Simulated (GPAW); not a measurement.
## Near-edge structure at the O K edge of MnCoO4 (P2/m)

What does one-electron theory with a core hole give for the O K edge of MnCoO4 (P2/m)?

Main program and level: GPAW 26.7.0; X-ray absorption from dipole matrix elements to empty bands, plane-wave PAW LDA.

This is a report of a sequence of runs, with most program output left out.

### Step 1. The structure

The structure is monoclinic, space group P2/m (No. 10). Conventional cell: a = 4.975 Å, b = 2.894 Å, c = 5.016 Å, α = 90.00°, β = 109.67°, γ = 90.00°. Nearest to Co lie 6 O at 1.90 Å. Nearest to Mn lie 6 O at 1.93 to 1.94 Å. O has 1 Co at 1.90 Å and 2 Mn at 1.93 Å nearest. Nearest to O lie 2 Co at 1.90 Å and 1 Mn at 1.94 Å. Farther neighbours and most contacts between anions are not listed.

Structure file:

```cif
data_structure
_symmetry_space_group_name_H-M 'P2/m'
_symmetry_Int_Tables_number 10
_cell_length_a 4.9748
_cell_length_b 2.8945
_cell_length_c 5.0160
_cell_angle_alpha 90.000
_cell_angle_beta 109.670
_cell_angle_gamma 90.000
_cell_volume 68.01
loop_
_atom_site_label
_atom_site_type_symbol
_atom_site_symmetry_multiplicity
_atom_site_Wyckoff_symbol
_atom_site_fract_x
_atom_site_fract_y
_atom_site_fract_z
_atom_site_occupancy
Co1 Co 1 g 0.50000 0.00000 0.50000 1
Mn1 Mn 1 f 0.00000 0.50000 0.50000 1
O1 O 2 m 0.76095 0.00000 0.29839 1
O2 O 2 n 0.27245 0.50000 0.29954 1
```

### Step 2. The field without a hole

A plain self-consistent run shows whether there is a gap and which moments survive; both decide the set-up of the core-hole run.

Contents of scf.py:

```python
import numpy as np
from ase import Atoms
from ase.parallel import parprint, paropen
from gpaw import GPAW, PW, FermiDirac, Mixer, MixerDif, setup_paths
from gpaw.test import gen
setup_paths.insert(0, '.')
gen('O', name='nch1s', xcname='LDA', corehole=(1, 0, 0), write_xml=True)
from gpaw.mpi import world
world.barrier()

atoms = Atoms('CoMnO4',
    cell=[[4.974819, 0, 0],
     [0, 2.894484, 0],
     [-1.688405, 0, 4.723274]],
    scaled_positions=[[0.5, 0, 0.5],
     [0, 0.5, 0.5],
     [0.760947, 0, 0.298392],
     [0.272453, 0.5, 0.299539],
     [0.727547, 0.5, 0.700461],
     [0.239053, 0, 0.701608]],
    magmoms=[3.0, -4.0, 0.0, 0.0, 0.0, 0.0],
    pbc=True)
atoms.calc = calc = GPAW(legacy_gpaw=True, mode=PW(500, force_complex_dtype=True), xc='LDA', setups={2: 'nch1s'},
    kpts={'size': (5, 9, 5), 'gamma': True}, occupations=FermiDirac(0.05),
    charge=0, mixer=MixerDif(0.05, 8, 50), maxiter=150,
    convergence={'density': 0.0001, 'eigenstates': 1e-6}, txt='scf.txt')
energy = atoms.get_potential_energy() + calc.get_reference_energy()
ef = calc.get_fermi_level()
out = dict(energy=energy, fermi=ef, forces=atoms.get_forces().tolist(), magmoms=atoms.get_magnetic_moments().tolist())
parprint(f'all-electron energy {energy:.4f} eV, Fermi level {ef:.4f} eV')
ev = np.array([[calc.get_eigenvalues(k, s) for k in range(len(calc.get_ibz_k_points()))] for s in range(calc.get_number_of_spins())])
out['homo'], out['lumo'], out['counts'] = ev[ev < ef].max(), ev[ev > ef].min(), sorted(set((ev < ef).sum((0, 2)).tolist()))
out['filled'] = (ev[:, 0] < ef).sum(1).tolist()
import json
with paropen('out.json', 'w') as f:
    json.dump(out, f)
```

Started as:

```
> OMP_NUM_THREADS=1 mpirun -n 4 gpaw python scf.py
```

Elapsed: 39 s, on 4 MPI ranks of Intel Xeon Platinum 8488C (Sapphire Rapids), shared host; peak memory 0.26 GiB; 2.6 min of CPU time.

The mesh shows no gap, so the system is treated as a metal and the core electron is put at the Fermi level (neutral cell).

Site moments (μB): 0.62, -2.68, 0.02, 0.03, 0.03, 0.02.

### Step 3. Supercell without a hole, the energy reference

The photon energy needs a difference of total energies, so the cell and mesh of the coming hole run are first run without a hole.

scf.py: that of step 2 with these lines changed.

```diff
@@ -10,16 +10,22 @@
 
-atoms = Atoms('CoMnO4',
-    cell=[[4.974819, 0, 0],
-     [0, 2.894484, 0],
-     [-1.688405, 0, 4.723274]],
-    scaled_positions=[[0.5, 0, 0.5],
-     [0, 0.5, 0.5],
-     [0.760947, 0, 0.298392],
-     [0.272453, 0.5, 0.299539],
-     [0.727547, 0.5, 0.700461],
-     [0.239053, 0, 0.701608]],
-    magmoms=[3.0, -4.0, 0.0, 0.0, 0.0, 0.0],
+atoms = Atoms('Co2Mn2O8',
+    cell=[[3.286414, 0, 4.723274],
+     [-4.974819, 2.894484, 0],
+     [-4.974819, -2.894484, 0]],
+    scaled_positions=[[0.5, 0, 0],
+     [0.5, 0.5, 0.5],
+     [0.5, 0.5, 0],
+     [0.5, 0, 0.5],
+     [0.298392, 0.7687225, 0.7687225],
+     [0.298392, 0.2687225, 0.2687225],
+     [0.299539, 0.263543, 0.763543],
+     [0.299539, 0.763543, 0.263543],
+     [0.700461, 0.236457, 0.736457],
+     [0.700461, 0.736457, 0.236457],
+     [0.701608, 0.2312775, 0.2312775],
+     [0.701608, 0.7312775, 0.7312775]],
+    magmoms=[3.0, 3.0, -4.0, -4.0, 0.0, 0.0, 0.0, 0.0, 0.0, 0.0, 0.0, 0.0],
     pbc=True)
-atoms.calc = calc = GPAW(legacy_gpaw=True, mode=PW(500, force_complex_dtype=True), xc='LDA', setups={2: 'nch1s'},
-    kpts={'size': (5, 9, 5), 'gamma': True}, occupations=FermiDirac(0.05),
+atoms.calc = calc = GPAW(legacy_gpaw=True, mode=PW(500, force_complex_dtype=True), xc='LDA', setups={4: 'nch1s'},
+    kpts={'size': (4, 4, 4), 'gamma': True}, occupations=FermiDirac(0.1),
     charge=0, mixer=MixerDif(0.05, 8, 50), maxiter=150,
```

Elapsed: 78 s, on 4 MPI ranks; peak memory 0.39 GiB.

Reference energy: -154909.180 eV with the cores included.

### Step 4. Spectrum with XCH, O atom 3

The holes are 5.8 Å apart. In GPAW the data set carries the hole's charge, so charge=0 means a charged cell and charge=-1 a neutral one. The excited electron is kept in the cell, where it fills the lowest empty states and screens the hole. After the field has converged, empty bands are computed with the density fixed and the dipole matrix elements are summed.

The absorber has 1 Co at 1.90 Å and 2 Mn at 1.93 Å (distorted pyramidal, site symmetry m).

Contents of xas.py:

```python
import numpy as np
from ase import Atoms
from ase.parallel import parprint, paropen
from gpaw import GPAW, PW, FermiDirac, Mixer, MixerDif, setup_paths
from gpaw.test import gen
setup_paths.insert(0, '.')
gen('O', name='fch1s', xcname='LDA', corehole=(1, 0, 1), write_xml=True)
from gpaw.mpi import world
world.barrier()

atoms = Atoms('Co2Mn2O8',
    cell=[[3.286414, 0, 4.723274],
     [-4.974819, 2.894484, 0],
     [-4.974819, -2.894484, 0]],
    scaled_positions=[[0.5, 0, 0],
     [0.5, 0.5, 0.5],
     [0.5, 0.5, 0],
     [0.5, 0, 0.5],
     [0.298392, 0.7687225, 0.7687225],
     [0.298392, 0.2687225, 0.2687225],
     [0.299539, 0.263543, 0.763543],
     [0.299539, 0.763543, 0.263543],
     [0.700461, 0.236457, 0.736457],
     [0.700461, 0.736457, 0.236457],
     [0.701608, 0.2312775, 0.2312775],
     [0.701608, 0.7312775, 0.7312775]],
    magmoms=[3.0, 3.0, -4.0, -4.0, 0.0, 0.0, 0.0, 0.0, 0.0, 0.0, 0.0, 0.0],
    pbc=True)
atoms.calc = calc = GPAW(legacy_gpaw=True, mode=PW(500, force_complex_dtype=True), xc='LDA', setups={4: 'fch1s'},
    kpts={'size': (4, 4, 4), 'gamma': True}, occupations=FermiDirac(0.1),
    charge=-1, mixer=MixerDif(0.05, 8, 50), maxiter=150,
    convergence={'density': 0.0001, 'eigenstates': 1e-6}, txt='scf.txt')
energy = atoms.get_potential_energy() + calc.get_reference_energy()
ef = calc.get_fermi_level()
out = dict(energy=energy, fermi=ef, forces=atoms.get_forces().tolist(), magmoms=atoms.get_magnetic_moments().tolist())
parprint(f'all-electron energy {energy:.4f} eV, Fermi level {ef:.4f} eV')
ev = np.array([[calc.get_eigenvalues(k, s) for k in range(len(calc.get_ibz_k_points()))] for s in range(calc.get_number_of_spins())])
out['homo'], out['lumo'], out['counts'] = ev[ev < ef].max(), ev[ev > ef].min(), sorted(set((ev < ef).sum((0, 2)).tolist()))
out['filled'] = (ev[:, 0] < ef).sum(1).tolist()

from ase.units import Ha
from gpaw.xas import dipole_matrix_elements
nb = int(calc.get_number_of_electrons() / 2) + 104
top, nb = nb, nb + 8 + nb // 12
nscf = calc.fixed_density(kpts={'size': (4, 4, 4), 'gamma': True}, nbands=nb,
    convergence={'bands': top, 'eigenstates': 5e-3}, maxiter=60, txt='nscf.txt')
cell = atoms.cell.array
ops = [cell.T @ U.T @ np.linalg.inv(cell.T) for U in nscf.wfs.kd.symmetry.op_scc]
E = np.arange(-6, 34, 0.1)
fwhm = np.interp(E, [4, 25], [0.9, 3.5])
Y, X, zero, highest = 0, 0, 1e9, 1e9
for spin in range(nscf.get_number_of_spins()):
    wfs = nscf.wfs
    mine = wfs.bd.get_slice()  # this rank's bands
    A = dipole_matrix_elements(wfs.setups[4])
    eps = np.zeros((wfs.kd.nibzkpts, nb))
    d = np.zeros((3, A.shape[1], wfs.kd.nibzkpts, nb), complex)
    for kpt in wfs.kpt_u:
        if kpt.s == spin and 4 in kpt.P_ani:
            eps[kpt.k, mine] = kpt.eps_n * Ha
            d[:, :, kpt.k, mine] = (kpt.weight * wfs.nspins / 2) ** 0.5 * np.inner(A, kpt.P_ani[4])
    world.sum(eps)
    world.sum(d)
    T = np.einsum('amkn,bmkn->abkn', d, d.conj()).real
    T = sum(np.einsum('ai,ijkn,bj->abkn', R, T, R) for R in ops) / len(ops)
    empty = eps > ef
    zero, highest = min(zero, eps[empty].min()), min(highest, eps[:, top - 1].min())
    lines = [(eps, T, empty)] if spin == 0 else lines + [(eps, T, empty)]
for eps, T, empty in lines:
    f = np.einsum('aakn->akn', T).reshape(3, -1)
    x = eps.ravel() - zero
    w = np.interp(x, E, fwhm) / 2.35482
    g = np.exp(-0.5 * ((E[:, None] - x) / w) ** 2) / (w * (2 * np.pi) ** 0.5)
    Y = Y + (f * empty.ravel()) @ g.T
    X = X + (f * ~empty.ravel()) @ g.T
out.update(E=E.round(2).tolist(), xas=Y.tolist(), xes=X.tolist(), zero=zero, valid=highest - zero, nk=len(eps), nb=nb)
for i in range(0, len(E), 10):
    parprint(f'{E[i]:7.2f}', *(f'{v:10.3e}' for v in Y[:, i]))
import json
with paropen('out.json', 'w') as f:
    json.dump(out, f)
```

Started as:

```
> OMP_NUM_THREADS=1 mpirun -n 4 gpaw python xas.py
```

It took 3 min on 4 MPI ranks; peak memory 0.63 GiB; 12 min of CPU time.

The O K spectrum, O atom 3, excited-electron core hole (neutral cell) (energy from the lowest empty level; intensity scaled to a mean of 1 over the first 20 eV; polarised curves are means over the symmetry-equivalent atoms):

```
E (eV)  isotropic  ε ∥ x  ε ∥ y  ε ∥ z
 -2.00       0.00   0.00   0.00   0.00
 -1.25       0.00   0.00   0.00   0.00
 -0.50       0.03   0.02   0.01   0.07
  0.25       0.49   0.52   0.21   0.73
  1.00       2.75   3.36   2.11   2.78
  1.75       1.70   2.53   1.49   1.09
  2.50       1.24   1.10   1.83   0.81
  3.25       0.90   0.56   1.76   0.39
  4.00       0.04   0.02   0.08   0.01
  4.75       0.00   0.00   0.00   0.00
  5.50       0.00   0.00   0.00   0.00
  6.25       0.02   0.02   0.02   0.02
  7.00       0.09   0.09   0.08   0.08
  7.75       0.24   0.26   0.22   0.25
  8.50       0.49   0.51   0.44   0.51
  9.25       0.80   0.82   0.79   0.80
 10.00       1.16   1.22   1.23   1.03
 10.75       1.50   1.67   1.64   1.20
 11.50       1.74   1.99   1.92   1.33
 12.25       2.01   2.31   2.17   1.57
 13.00       2.33   2.64   2.41   1.95
 13.75       2.24   2.44   2.28   2.01
 14.50       1.76   1.80   1.82   1.65
 15.25       1.28   1.26   1.36   1.21
 16.00       0.92   0.91   0.98   0.86
 16.75       0.63   0.64   0.66   0.60
 17.50       0.48   0.51   0.47   0.47
 18.25       0.51   0.55   0.47   0.50
 19.00       0.65   0.68   0.60   0.68
 19.75       0.80   0.76   0.71   0.91
 20.50       0.85   0.72   0.73   1.09
 21.25       0.81   0.63   0.67   1.14
 22.00       0.74   0.56   0.59   1.06
 22.75       0.65   0.50   0.52   0.92
 23.50       0.55   0.43   0.45   0.77
 24.25       0.46   0.36   0.38   0.63
 25.00       0.40   0.33   0.35   0.54
 25.75       0.39   0.34   0.35   0.49
 26.50       0.42   0.38   0.38   0.50
 27.25       0.46   0.42   0.41   0.54
 28.00       0.49   0.45   0.44   0.59
 28.75       0.53   0.47   0.46   0.64
 29.50       0.58   0.52   0.52   0.71
 30.25       0.69   0.61   0.64   0.81
 31.00       0.83   0.75   0.83   0.92
 31.75       0.99   0.92   1.04   0.99
```

Main maxima below 24 eV (height): 1.2 eV (3.02), 2.8 eV (1.55), 13.3 eV (2.37) and 20.5 eV (0.85). A K edge sees empty p states; the first features are O p mixed into the empty d states of the Co and Mn neighbours, and the broad ones above probably into the cations' higher empty bands.

The total-energy difference is 523.87 eV. The functional leaves an error in such absolute values: in the free atom LDA prices this hole 4.1 eV below PBE (computed apart), and PBE is itself good to a few eV.

### Step 5. Spectrum with XCH, O atom 4

The holes are 5.8 Å apart. The excited electron is kept in the cell, where it fills the lowest empty states and screens the hole. After the field has converged, empty bands are computed with the density fixed and the dipole matrix elements are summed.

The absorber has 2 Co at 1.90 Å and 1 Mn at 1.94 Å (distorted pyramidal, site symmetry m).

xas.py: that of step 4 with these lines changed.

```diff
@@ -28,3 +28,3 @@
     pbc=True)
-atoms.calc = calc = GPAW(legacy_gpaw=True, mode=PW(500, force_complex_dtype=True), xc='LDA', setups={4: 'fch1s'},
+atoms.calc = calc = GPAW(legacy_gpaw=True, mode=PW(500, force_complex_dtype=True), xc='LDA', setups={6: 'fch1s'},
     kpts={'size': (4, 4, 4), 'gamma': True}, occupations=FermiDirac(0.1),
@@ -54,3 +54,3 @@
     mine = wfs.bd.get_slice()  # this rank's bands
-    A = dipole_matrix_elements(wfs.setups[4])
+    A = dipole_matrix_elements(wfs.setups[6])
     eps = np.zeros((wfs.kd.nibzkpts, nb))
@@ -58,5 +58,5 @@
     for kpt in wfs.kpt_u:
-        if kpt.s == spin and 4 in kpt.P_ani:
+        if kpt.s == spin and 6 in kpt.P_ani:
             eps[kpt.k, mine] = kpt.eps_n * Ha
-            d[:, :, kpt.k, mine] = (kpt.weight * wfs.nspins / 2) ** 0.5 * np.inner(A, kpt.P_ani[4])
+            d[:, :, kpt.k, mine] = (kpt.weight * wfs.nspins / 2) ** 0.5 * np.inner(A, kpt.P_ani[6])
     world.sum(eps)
```

The job ended after 4.1 min (4 MPI ranks; peak memory 0.71 GiB).

The O K spectrum, O atom 4, excited-electron core hole (neutral cell) (energy from the lowest empty level; intensity scaled to a mean of 1 over the first 20 eV; polarised curves are means over the symmetry-equivalent atoms):

| E (eV) | isotropic | ε ∥ x | ε ∥ y | ε ∥ z |
| --- | --- | --- | --- | --- |
| -2.0 | 0.00 | 0.00 | 0.00 | 0.00 |
| -1.4 | 0.00 | 0.00 | 0.00 | 0.00 |
| -0.8 | 0.00 | 0.00 | 0.00 | 0.01 |
| -0.2 | 0.12 | 0.07 | 0.13 | 0.15 |
| 0.4 | 1.05 | 0.71 | 1.33 | 1.11 |
| 1.0 | 2.89 | 2.41 | 3.44 | 2.82 |
| 1.6 | 2.50 | 2.11 | 3.81 | 1.56 |
| 2.2 | 0.96 | 1.02 | 1.44 | 0.41 |
| 2.8 | 0.86 | 2.03 | 0.15 | 0.40 |
| 3.4 | 0.34 | 0.82 | 0.02 | 0.18 |
| 4.0 | 0.02 | 0.05 | 0.00 | 0.02 |
| 4.6 | 0.00 | 0.00 | 0.00 | 0.00 |
| 5.2 | 0.00 | 0.00 | 0.00 | 0.00 |
| 5.8 | 0.00 | 0.00 | 0.00 | 0.00 |
| 6.4 | 0.02 | 0.02 | 0.03 | 0.02 |
| 7.0 | 0.08 | 0.08 | 0.08 | 0.08 |
| 7.6 | 0.19 | 0.18 | 0.20 | 0.19 |
| 8.2 | 0.37 | 0.35 | 0.40 | 0.38 |
| 8.8 | 0.59 | 0.55 | 0.64 | 0.58 |
| 9.4 | 0.87 | 0.87 | 0.98 | 0.78 |
| 10.0 | 1.16 | 1.21 | 1.35 | 0.91 |
| 10.6 | 1.39 | 1.48 | 1.70 | 0.99 |
| 11.2 | 1.59 | 1.69 | 1.98 | 1.09 |
| 11.8 | 1.78 | 1.88 | 2.21 | 1.24 |
| 12.4 | 2.06 | 2.17 | 2.51 | 1.49 |
| 13.0 | 2.33 | 2.45 | 2.72 | 1.83 |
| 13.6 | 2.34 | 2.44 | 2.54 | 2.03 |
| 14.2 | 2.03 | 2.12 | 2.02 | 1.95 |
| 14.8 | 1.63 | 1.70 | 1.49 | 1.70 |
| 15.4 | 1.28 | 1.34 | 1.11 | 1.40 |
| 16.0 | 1.00 | 1.05 | 0.84 | 1.11 |
| 16.6 | 0.76 | 0.79 | 0.64 | 0.85 |
| 17.2 | 0.58 | 0.58 | 0.51 | 0.64 |
| 17.8 | 0.50 | 0.47 | 0.49 | 0.53 |
| 18.4 | 0.53 | 0.49 | 0.56 | 0.53 |
| 19.0 | 0.64 | 0.60 | 0.68 | 0.64 |
| 19.6 | 0.77 | 0.72 | 0.76 | 0.82 |
| 20.2 | 0.85 | 0.79 | 0.77 | 0.99 |
| 20.8 | 0.87 | 0.78 | 0.72 | 1.11 |
| 21.4 | 0.84 | 0.73 | 0.64 | 1.15 |
| 22.0 | 0.78 | 0.66 | 0.58 | 1.10 |
| 22.6 | 0.71 | 0.59 | 0.52 | 1.01 |
| 23.2 | 0.63 | 0.52 | 0.46 | 0.89 |
| 23.8 | 0.55 | 0.46 | 0.41 | 0.78 |
| 24.4 | 0.48 | 0.40 | 0.37 | 0.67 |
| 25.0 | 0.44 | 0.37 | 0.35 | 0.59 |
| 25.6 | 0.42 | 0.36 | 0.35 | 0.54 |
| 26.2 | 0.43 | 0.38 | 0.38 | 0.53 |
| 26.8 | 0.45 | 0.41 | 0.41 | 0.54 |
| 27.4 | 0.48 | 0.44 | 0.44 | 0.56 |
| 28.0 | 0.51 | 0.46 | 0.47 | 0.59 |
| 28.6 | 0.53 | 0.47 | 0.49 | 0.62 |
| 29.2 | 0.55 | 0.50 | 0.51 | 0.65 |
| 29.8 | 0.60 | 0.54 | 0.56 | 0.69 |
| 30.4 | 0.67 | 0.62 | 0.64 | 0.76 |
| 31.0 | 0.78 | 0.74 | 0.75 | 0.85 |
| 31.6 | 0.90 | 0.89 | 0.88 | 0.93 |

Main maxima below 24 eV (height): 1.2 eV (3.12), 13.3 eV (2.38) and 20.7 eV (0.87). 

The total-energy difference is 523.77 eV.

### Step 6. Spectrum with HCH, O atom 3

The holes are 5.8 Å apart. The data set carries half a charge, which charge=0 leaves uncompensated but for the background. Half a hole is Slater's transition state, a compromise that weakens the attraction. After the field has converged, empty bands are computed with the density fixed and the dipole matrix elements are summed.

Changed against the first core-hole run: core hole from full to half.

xas.py: that of step 5 with these lines changed.

```diff
@@ -6,3 +6,3 @@
 setup_paths.insert(0, '.')
-gen('O', name='fch1s', xcname='LDA', corehole=(1, 0, 1), write_xml=True)
+gen('O', name='hch1s', xcname='LDA', corehole=(1, 0, 0.5), write_xml=True)
 from gpaw.mpi import world
@@ -28,5 +28,5 @@
     pbc=True)
-atoms.calc = calc = GPAW(legacy_gpaw=True, mode=PW(500, force_complex_dtype=True), xc='LDA', setups={6: 'fch1s'},
+atoms.calc = calc = GPAW(legacy_gpaw=True, mode=PW(500, force_complex_dtype=True), xc='LDA', setups={4: 'hch1s'},
     kpts={'size': (4, 4, 4), 'gamma': True}, occupations=FermiDirac(0.1),
-    charge=-1, mixer=MixerDif(0.05, 8, 50), maxiter=150,
+    charge=0, mixer=MixerDif(0.05, 8, 50), maxiter=150,
     convergence={'density': 0.0001, 'eigenstates': 1e-6}, txt='scf.txt')
@@ -54,3 +54,3 @@
     mine = wfs.bd.get_slice()  # this rank's bands
-    A = dipole_matrix_elements(wfs.setups[6])
+    A = dipole_matrix_elements(wfs.setups[4])
     eps = np.zeros((wfs.kd.nibzkpts, nb))
@@ -58,5 +58,5 @@
     for kpt in wfs.kpt_u:
-        if kpt.s == spin and 6 in kpt.P_ani:
+        if kpt.s == spin and 4 in kpt.P_ani:
             eps[kpt.k, mine] = kpt.eps_n * Ha
-            d[:, :, kpt.k, mine] = (kpt.weight * wfs.nspins / 2) ** 0.5 * np.inner(A, kpt.P_ani[6])
+            d[:, :, kpt.k, mine] = (kpt.weight * wfs.nspins / 2) ** 0.5 * np.inner(A, kpt.P_ani[4])
     world.sum(eps)
```

Elapsed: 3 min, on 4 MPI ranks; peak memory 0.61 GiB.

| E (eV) | first run | this run |
| --- | --- | --- |
| -2.0 | 0.00 | 0.00 |
| -1.0 | 0.00 | 0.00 |
| 0.0 | 0.20 | 0.17 |
| 1.0 | 2.75 | 1.36 |
| 2.0 | 1.03 | 3.49 |
| 3.0 | 1.40 | 1.33 |
| 4.0 | 0.04 | 0.60 |
| 5.0 | 0.00 | 0.00 |
| 6.0 | 0.01 | 0.00 |
| 7.0 | 0.09 | 0.02 |
| 8.0 | 0.32 | 0.12 |
| 9.0 | 0.69 | 0.35 |
| 10.0 | 1.16 | 0.65 |
| 11.0 | 1.60 | 0.97 |
| 12.0 | 1.90 | 1.30 |
| 13.0 | 2.33 | 1.73 |
| 14.0 | 2.10 | 2.20 |
| 15.0 | 1.42 | 2.00 |
| 16.0 | 0.92 | 1.39 |
| 17.0 | 0.56 | 0.85 |
| 18.0 | 0.48 | 0.53 |
| 19.0 | 0.65 | 0.53 |
| 20.0 | 0.82 | 0.69 |
| 21.0 | 0.83 | 0.79 |
| 22.0 | 0.74 | 0.75 |
| 23.0 | 0.61 | 0.66 |
| 24.0 | 0.49 | 0.54 |
| 25.0 | 0.40 | 0.43 |
| 26.0 | 0.40 | 0.37 |
| 27.0 | 0.44 | 0.37 |
| 28.0 | 0.49 | 0.40 |
| 29.0 | 0.54 | 0.43 |
| 30.0 | 0.65 | 0.46 |
| 31.0 | 0.83 | 0.54 |
| 32.0 | 1.03 | 0.70 |

The scaled spectrum changes by 48 % r.m.s. A shift of +0.6 eV leaves 22 %. The highest intensity below 16 eV goes from 1.2 eV (3.02) to 1.8 eV (3.91).

### Step 7. Cell without a hole, the energy reference

The cell and mesh change for the next run, so it gets a reference energy of its own.

Contents of scf.py:

```python
import numpy as np
from ase import Atoms
from ase.parallel import parprint, paropen
from gpaw import GPAW, PW, FermiDirac, Mixer, MixerDif, setup_paths
from gpaw.test import gen
setup_paths.insert(0, '.')
gen('O', name='nch1s', xcname='LDA', corehole=(1, 0, 0), write_xml=True)
from gpaw.mpi import world
world.barrier()

atoms = Atoms('CoMnO4',
    cell=[[0, -2.894484, 0],
     [-4.974819, 0, 0],
     [1.688405, 0, -4.723274]],
    scaled_positions=[[0, 0.5, 0.5],
     [0.5, 0, 0.5],
     [0, 0.239053, 0.701608],
     [0.5, 0.727547, 0.700461],
     [0.5, 0.272453, 0.299539],
     [0, 0.760947, 0.298392]],
    magmoms=[3.0, -4.0, 0.0, 0.0, 0.0, 0.0],
    pbc=True)
atoms.calc = calc = GPAW(legacy_gpaw=True, mode=PW(500, force_complex_dtype=True), xc='LDA', setups={2: 'nch1s'},
    kpts={'size': (6, 4, 4), 'gamma': True}, occupations=FermiDirac(0.1),
    charge=0, mixer=MixerDif(0.05, 8, 50), maxiter=150,
    convergence={'density': 0.0001, 'eigenstates': 1e-6}, txt='scf.txt')
energy = atoms.get_potential_energy() + calc.get_reference_energy()
ef = calc.get_fermi_level()
out = dict(energy=energy, fermi=ef, forces=atoms.get_forces().tolist(), magmoms=atoms.get_magnetic_moments().tolist())
parprint(f'all-electron energy {energy:.4f} eV, Fermi level {ef:.4f} eV')
ev = np.array([[calc.get_eigenvalues(k, s) for k in range(len(calc.get_ibz_k_points()))] for s in range(calc.get_number_of_spins())])
out['homo'], out['lumo'], out['counts'] = ev[ev < ef].max(), ev[ev > ef].min(), sorted(set((ev < ef).sum((0, 2)).tolist()))
out['filled'] = (ev[:, 0] < ef).sum(1).tolist()
import json
with paropen('out.json', 'w') as f:
    json.dump(out, f)
```

Started as:

```
> OMP_NUM_THREADS=1 mpirun -n 4 gpaw python scf.py
```

Run time: 30 s. Hardware: 4 MPI ranks; peak memory 0.25 GiB.

[end of part 1 of 2]

[Logs are printed without paths, hosts, clocks, repeated set-up lines and the standing remarks that a program may print on its own settings, such as how far it seeks lower states.]

[Hosts, paths, dates, database ids (printed as entryN), source tags and the programs' standing remarks are cut or masked in the printed files.]

[Lists of maxima count a maximum above −3 eV only where it reaches 4 % of the highest in the window and stands out from its surroundings by 2 % of it (1.5 % where it reaches 55 %); shoulders and weaker maxima are passed over, and of the rest the first, up to two pre-edge ones and the few strongest are named.]
